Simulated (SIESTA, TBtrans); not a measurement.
**Transport through 5 atomic layers of AlAs(001), As-terminated, between Au(100) leads (relaxed at zero bias, lead layers held)**

Aim: how much does the transmission of 5 atomic layers of AlAs(001), As-terminated, between Au(100) leads (relaxed at zero bias, lead layers held) hang on the level of theory, and what does each level cost? The current runs along the third cell vector; the first and last atoms are layers of the leads.

Method: PBE, numerical atomic orbitals (DZP), PseudoDojo norm-conserving files converted to PSML; other levels are named step by step, in the first sound run; inputs show where later runs differ, in SIESTA 5.4.2 and TBtrans 5.4.2.

### Step 1. The structure

The cell holds 31 atoms: 26 Au, 3 As and 2 Al. Cell: a = 4.170 Å, b = 4.170 Å, c = 33.805 Å, α = 90.0°, β = 90.0°, γ = 90.0°. Regions: left electrode layer, 8 atoms (8 Au); scattering region, 15 atoms (10 Au, 3 As and 2 Al); right electrode layer, 8 atoms (8 Au). The structure's axis is c.

### Step 2. Relaxing the channel

Contact distances set the coupling to the leads, so they are relaxed before any transport step; the lead layers are held so that they stay copies of the electrode cell.

Contents of RELAX.fdf:

```
SystemLabel RELAX
NumberOfAtoms 31
NumberOfSpecies 3
%block ChemicalSpeciesLabel
  1 79 Au
  2 33 As
  3 13 Al
%endblock ChemicalSpeciesLabel
LatticeConstant 1.0 Ang
%block LatticeVectors
  4.170000 0.000000 0.000000
  0.000000 4.170000 0.000000
  0.000000 0.000000 33.805498
%endblock LatticeVectors
AtomicCoordinatesFormat Ang
%block AtomicCoordinatesAndAtomicSpecies
  0.000000 0.000000 1.042500 1
  2.085000 2.085000 1.042500 1
  2.085000 0.000000 3.127500 1
  0.000000 2.085000 3.127500 1
  0.000000 0.000000 5.212500 1
  2.085000 2.085000 5.212500 1
  2.085000 0.000000 7.297500 1
  0.000000 2.085000 7.297500 1
  0.000000 0.000000 9.382500 1
  2.085000 2.085000 9.382500 1
  2.085000 0.000000 11.467500 1
  0.000000 2.085000 11.467500 1
  0.000000 0.000000 13.070521 2
  2.085000 0.000000 14.465385 3
  2.085000 2.085000 15.860249 2
  0.000000 2.085000 17.255113 3
  0.000000 0.000000 18.649977 2
  2.085000 0.000000 20.252998 1
  0.000000 2.085000 20.252998 1
  0.000000 0.000000 22.337998 1
  2.085000 2.085000 22.337998 1
  2.085000 0.000000 24.422998 1
  0.000000 2.085000 24.422998 1
  0.000000 0.000000 26.507998 1
  2.085000 2.085000 26.507998 1
  2.085000 0.000000 28.592998 1
  0.000000 2.085000 28.592998 1
  0.000000 0.000000 30.677998 1
  2.085000 2.085000 30.677998 1
  2.085000 0.000000 32.762998 1
  0.000000 2.085000 32.762998 1
%endblock AtomicCoordinatesAndAtomicSpecies
XC.Functional GGA
XC.Authors PBE
PAO.BasisSize DZP
PAO.EnergyShift 0.01 Ry
PAO.SplitNorm 0.15
Mesh.Cutoff 200 Ry
ElectronicTemperature 1200 K
Spin non-polarized
MaxSCFIterations 100
SCF.MustConverge false
SCF.DM.Tolerance 0.001
SCF.H.Tolerance 0.01 eV
SCF.Mixer.Method Pulay
SCF.Mixer.Weight 0.1
SCF.Mixer.History 8
WriteMullikenPop 1
%block kgrid.MonkhorstPack
  3 0 0 0.0
  0 3 0 0.0
  0 0 1 0.0
%endblock kgrid.MonkhorstPack
MD.TypeOfRun Broyden
MD.Steps 14
MD.MaxForceTol 0.1 eV/Ang
MD.MaxDispl 0.15 Ang
Geometry.Must.Converge false
WriteForces true
WriteMDXmol true
%block Geometry.Constraints
  atom [1 -- 8]
  atom [24 -- 31]
%endblock Geometry.Constraints
```

On the command line:

```bash
$ OMP_NUM_THREADS=1 mpirun -n 4 siesta RELAX.fdf > relax.out
```

Log:

```text
[set-up: chosen lines alone; mixer, timer, moment and ruler lines and repeats of a warning are left out throughout]
                           *  WELCOME TO SIESTA  *
reinit: Reading from file RELAX.fdf
reinit: System Label: RELAX
Semicore shell(s) with  8 electrons included in the valence for Au
Semicore shell(s) with 10 electrons included in the valence for As
%block PAO.Basis                 # Define Basis set
# WARNING: This information might be incomplete!
Au                    5                    # Species label, number of l-shells
 n=5   0   1                         # n, l, Nzeta
   2.437
   1.000
 n=6   0   2                         # n, l, Nzeta
   6.130      4.444
   1.000      1.000
 n=5   1   1                         # n, l, Nzeta
   2.867
   1.000
 n=6   1   1                         # n, l, Nzeta
   6.130
   1.000
 n=5   2   2                         # n, l, Nzeta
   4.668      3.122
   1.000      1.000
As                    4                    # Species label, number of l-shells
 n=4   0   2                         # n, l, Nzeta
   4.878      3.442
   1.000      1.000
 n=4   1   2                         # n, l, Nzeta
   6.330      4.543
   1.000      1.000
 n=3   2   1                         # n, l, Nzeta
   2.547
   1.000
 n=4   2   1                         # n, l, Nzeta
   6.330
   1.000
Al                    2                    # Species label, number of l-shells
 n=3   0   2                         # n, l, Nzeta
   6.130      4.449
   1.000      1.000
 n=3   1   2 P   1                   # n, l, Nzeta, Polarization, NzetaPol
   7.969      5.883
   1.000      1.000
%endblock PAO.Basis
siesta: System type = bulk
initatomlists: Number of atoms, orbitals, and projectors:     31   574   740
redata: Spin configuration                          = none
redata: Mesh Cutoff                                 =   200.0000 Ry
redata: Max. number of SCF Iter                     =      100
Total number of electrons:   545.000000
siesta: k-grid: Number of k-points = 5
  [ 1 -- 8 ]
  [ 24 -- 31 ]
                        Begin Broyden opt. move =      0
Attempting to read DM from file... Failed...
InitMesh: MESH = 36 x 36 x 288 = 373248
InitMesh: Mesh cutoff (required, used) =   200.000   200.591 Ry
[...]
iscf     Eharris(eV)        E_KS(eV)     FreeEng(eV)     dDmax    Ef(eV) dHmax(eV)
   scf:    1  -110735.429303  -112636.610518  -112637.095937  1.770537  0.168404201.300529
   scf:    2   107792.066788   -43830.041724   -43830.401043 20.835470  1.490637**********
   scf:    3  -110344.925383  -113157.015409  -113157.461946 21.197475 -0.645956 95.883332
   scf:    4  -113423.812902  -113532.490772  -113532.944441  1.043900 -0.751082 22.455055
   scf:    5  -113575.366300  -113568.066596  -113568.658191  0.439128 -0.903706 11.357258
   scf:    6  -113593.556806  -113585.416055  -113585.940258  0.282202 -1.248314 10.339288
   scf:    7  -113539.430000  -113578.208548  -113578.688515  0.329464 -1.615337 26.907587
   scf:    8  -113581.501427  -113587.711932  -113588.186194  0.175779 -1.762499 20.148302
   scf:    9  -113600.376899  -113595.439874  -113595.924236  0.061653 -1.763510  9.680859
   scf:   10  -113597.064433  -113596.318635  -113596.800830  0.016459 -1.786450  7.751801
   scf:   11  -113598.320703  -113597.765695  -113598.244914  0.039038 -1.811714  1.875485
   scf:   12  -113597.887271  -113597.853860  -113598.333411  0.008169 -1.823800  0.457951
[... 65 or more further cycles, with the geometry moves between them ...]
   scf:    6  -113598.209208  -113598.209309  -113598.693671  0.000528 -1.899650  0.011757
   scf:    7  -113598.209250  -113598.209286  -113598.693678  0.000190 -1.899583  0.015454
   scf:    8  -113598.209322  -113598.209306  -113598.693685  0.000239 -1.899586  0.007775
SCF Convergence by DM+H criterion
max |DM_out - DM_in|         :     0.0002393674
max |H_out - H_in|      (eV) :     0.0077751458
SCF cycle converged after 8 iterations
[...]
siesta: E_KS(eV) =          -113598.2093
[...]
Max    0.108838    constrained
[...]
Begin Broyden opt. move =      6
[...]
InitMesh: MESH = 36 x 36 x 288 = 373248
InitMesh: Mesh cutoff (required, used) =   200.000   200.591 Ry
[...]
iscf     Eharris(eV)        E_KS(eV)     FreeEng(eV)     dDmax    Ef(eV) dHmax(eV)
   scf:    1  -113597.963323  -113598.156637  -113598.638601  0.017923 -1.896622  1.534339
   scf:    2  -112156.354938  -113119.693339  -113119.979526  0.739715 -1.947469132.117213
   scf:    3  -113608.362001  -113598.193844  -113598.676441  0.726718 -1.898435  0.996830
   scf:    4  -113598.218130  -113598.214510  -113598.697221  0.007823 -1.897939  0.191272
   scf:    5  -113598.207552  -113598.213342  -113598.696229  0.002673 -1.897867  0.265885
   scf:    6  -113598.212470  -113598.213646  -113598.696226  0.001278 -1.898300  0.288780
   scf:    7  -113598.216160  -113598.215387  -113598.698081  0.001316 -1.898441  0.098162
   scf:    8  -113598.215529  -113598.215537  -113598.698311  0.000538 -1.898482  0.034984
   scf:    9  -113598.215531  -113598.215548  -113598.698346  0.000277 -1.898585  0.009707
SCF Convergence by DM+H criterion
max |DM_out - DM_in|         :     0.0002765871
max |H_out - H_in|      (eV) :     0.0097066087
SCF cycle converged after 9 iterations
[...]
siesta: E_KS(eV) =          -113598.2155
[...]
Max    0.093818    constrained
[...]
outcoor: Relaxed atomic coordinates (Ang):
[...]
siesta: Final energy (eV):
siesta:  Band Struct. =  -17791.238365
siesta:       Kinetic =   36324.293267
siesta:       Hartree =   75416.882089
siesta:         Edftu =       0.000000
siesta:       Eso     =       0.000000
siesta:    Ext. field =       0.000000
siesta:         Exch. =  -19237.897673
siesta:         Corr. =   -1179.501959
siesta:     Bulk bias =       0.000000
siesta:   Exch.-corr. =  -20417.399631
siesta:  Ion-electron = -190362.780641
siesta:       Ion-ion =  -14559.210631
siesta:       Ekinion =       0.000000
siesta: D3 dispersion =       0.000000
siesta:         Total = -113598.215548
siesta:         Fermi =      -1.898585
siesta: Atomic forces (eV/Ang):
siesta:      1    0.000000    0.000000    0.001878
siesta:      2   -0.000000   -0.000000   -0.029750
siesta:      3    0.000000    0.000000    0.002458
siesta:      4   -0.000000    0.000000   -0.010676
siesta:      5    0.000000   -0.000000    0.066828
siesta:      6   -0.000000    0.000000   -0.026630
siesta:      7   -0.000000   -0.000000   -0.255123
siesta:      8    0.000000    0.000000   -0.253005
siesta:      9    0.000000    0.000000   -0.018355
siesta:     10    0.000000    0.000001    0.017640
siesta:     11    0.000000    0.000000   -0.050660
siesta:     12    0.000000    0.000000    0.056242
siesta:     13   -0.000000   -0.000000   -0.054498
siesta:     14   -0.000000    0.000000   -0.070263
siesta:     15    0.000001   -0.000000    0.009436
siesta:     16    0.000000   -0.000000    0.089892
siesta:     17    0.000000    0.000000    0.055314
siesta:     18   -0.000000    0.000000   -0.011496
siesta:     19    0.000000   -0.000001    0.093818
siesta:     20   -0.000000   -0.000000    0.055177
siesta:     21   -0.000000    0.000000    0.074175
siesta:     22    0.000000   -0.000000    0.081901
siesta:     23   -0.000001    0.000000    0.058220
siesta:     24   -0.000000    0.000000    0.064021
siesta:     25    0.000000    0.000000    0.152871
siesta:     26    0.000000   -0.000000   -0.026660
siesta:     27   -0.000000    0.000000   -0.041942
siesta:     28    0.000000    0.000000    0.025925
siesta:     29   -0.000000   -0.000000    0.057959
siesta:     30    0.000000   -0.000000    0.011490
siesta:     31   -0.000000    0.000000   -0.018996
siesta: ----------------------------------------
siesta:    Tot   -0.000000   -0.000000    0.107193
[...]
WARNING: BASIS_ENTHALPY and BASIS_HARRIS_ENTHALPY files are deprecated. They will be removed in future releases.
[...]
Mulliken Atomic Populations:
Atom #   charge [q] valence [e]  Species
     1    -0.002924   19.002924  Au
     2    -0.000578   19.000578  Au
     3    -0.001202   19.001202  Au
     4    -0.000761   19.000761  Au
     5     0.006894   18.993106  Au
     6     0.007763   18.992237  Au
     7    -0.002424   19.002424  Au
     8    -0.011495   19.011495  Au
     9     0.015363   18.984637  Au
    10    -0.007306   19.007306  Au
    11     0.008077   18.991923  Au
    12     0.114111   18.885889  Au
    13     0.151599   14.848401  As
    14    -0.626904    3.626904  Al
    15     0.696556   14.303444  As
    16    -0.626568    3.626568  Al
    17     0.145979   14.854021  As
    18     0.115861   18.884139  Au
    19     0.006663   18.993337  Au
    20     0.018944   18.981056  Au
    21    -0.003658   19.003658  Au
    22    -0.012364   19.012364  Au
    23    -0.003266   19.003266  Au
    24     0.004156   18.995844  Au
    25     0.005105   18.994895  Au
    26     0.000680   18.999320  Au
    27     0.000403   18.999597  Au
    28    -0.002884   19.002884  Au
    29    -0.000487   19.000487  Au
    30     0.002344   18.997656  Au
    31     0.002324   18.997676  Au
--------------------
 Total     0.000000
[...]
Job completed
Job completed
```

Wall time 2.8 min (4 MPI ranks of Intel Xeon Platinum 8252C at 3.80GHz (Skylake/Cascade Lake), shared host); peak memory 0.99 GiB.

The steps of the relaxation:

```
step  energy less that of the first step (eV)
   1                                   0.0000
   2                                  -0.0998
   3                                  -0.2626
   4                                  -0.2947
   5                                  -0.3442
   6                                  -0.3473
```

The atoms that moved most (Å):

```
atom     dx     dy      dz  length
Au11  0.000  0.000  -0.188   0.188
Au19  0.000  0.000   0.187   0.187
As13  0.000  0.000   0.116   0.116
As17  0.000  0.000  -0.110   0.110
Au21  0.000  0.000   0.067   0.067
Au10  0.000  0.000  -0.061   0.061
Au18  0.000  0.000  -0.059   0.059
Au12  0.000  0.000   0.057   0.057
```

The relaxed structure:

```xyz
31
Lattice="4.1700 0.0000 0.0000 0.0000 4.1700 0.0000 0.0000 0.0000 33.8055" Properties=species:S:1:pos:R:3 pbc="T T T"
Au    0.0000    0.0000    1.0425
Au    2.0850    2.0850    1.0425
Au    2.0850    0.0000    3.1275
Au    0.0000    2.0850    3.1275
Au    0.0000    0.0000    5.2125
Au    2.0850    2.0850    5.2125
Au    2.0850    0.0000    7.2975
Au    0.0000    2.0850    7.2975
Au    0.0000    0.0000    9.3391
Au    2.0850    2.0850    9.3211
Au    2.0850    0.0000   11.2796
Au    0.0000    2.0850   11.5242
As    0.0000    0.0000   13.1861
Al    2.0850    0.0000   14.5195
As    2.0850    2.0850   15.8642
Al    0.0000    2.0850   17.2045
As    0.0000    0.0000   18.5404
Au    2.0850    0.0000   20.1939
Au    0.0000    2.0850   20.4399
Au    0.0000    0.0000   22.3868
Au    2.0850    2.0850   22.4052
Au    2.0850    0.0000   24.4469
Au    0.0000    2.0850   24.4548
Au    0.0000    0.0000   26.5080
Au    2.0850    2.0850   26.5080
Au    2.0850    0.0000   28.5930
Au    0.0000    2.0850   28.5930
Au    0.0000    0.0000   30.6780
Au    2.0850    2.0850   30.6780
Au    2.0850    0.0000   32.7630
Au    0.0000    2.0850   32.7630
```

This step gave:

| Property | Result |
| --- | --- |
| free energy | -113598.6983 eV |
| Fermi energy | -1.899 eV |
| orbitals | 574 |
| largest force component on a free atom | 0.09382 eV/Å |
| geometry steps | 7 |

The path lists 6 of the run's 7 geometries; the energy of the last one is missing from the table. From the first geometry to the last the energy changes by -0.354 eV.

(Part 1 of 4 ends here.)

[Logs are printed without paths, hosts, clocks, repeated set-up lines and the standing remarks that a program may print on its own settings, such as how far it seeks lower states.]

[Hosts, paths, dates, database ids (printed as entryN), source tags and the programs' standing remarks are cut or masked in the printed files.]

[The hand estimate by Mott's formula is printed only where it lies within 25 % of the full integral.]
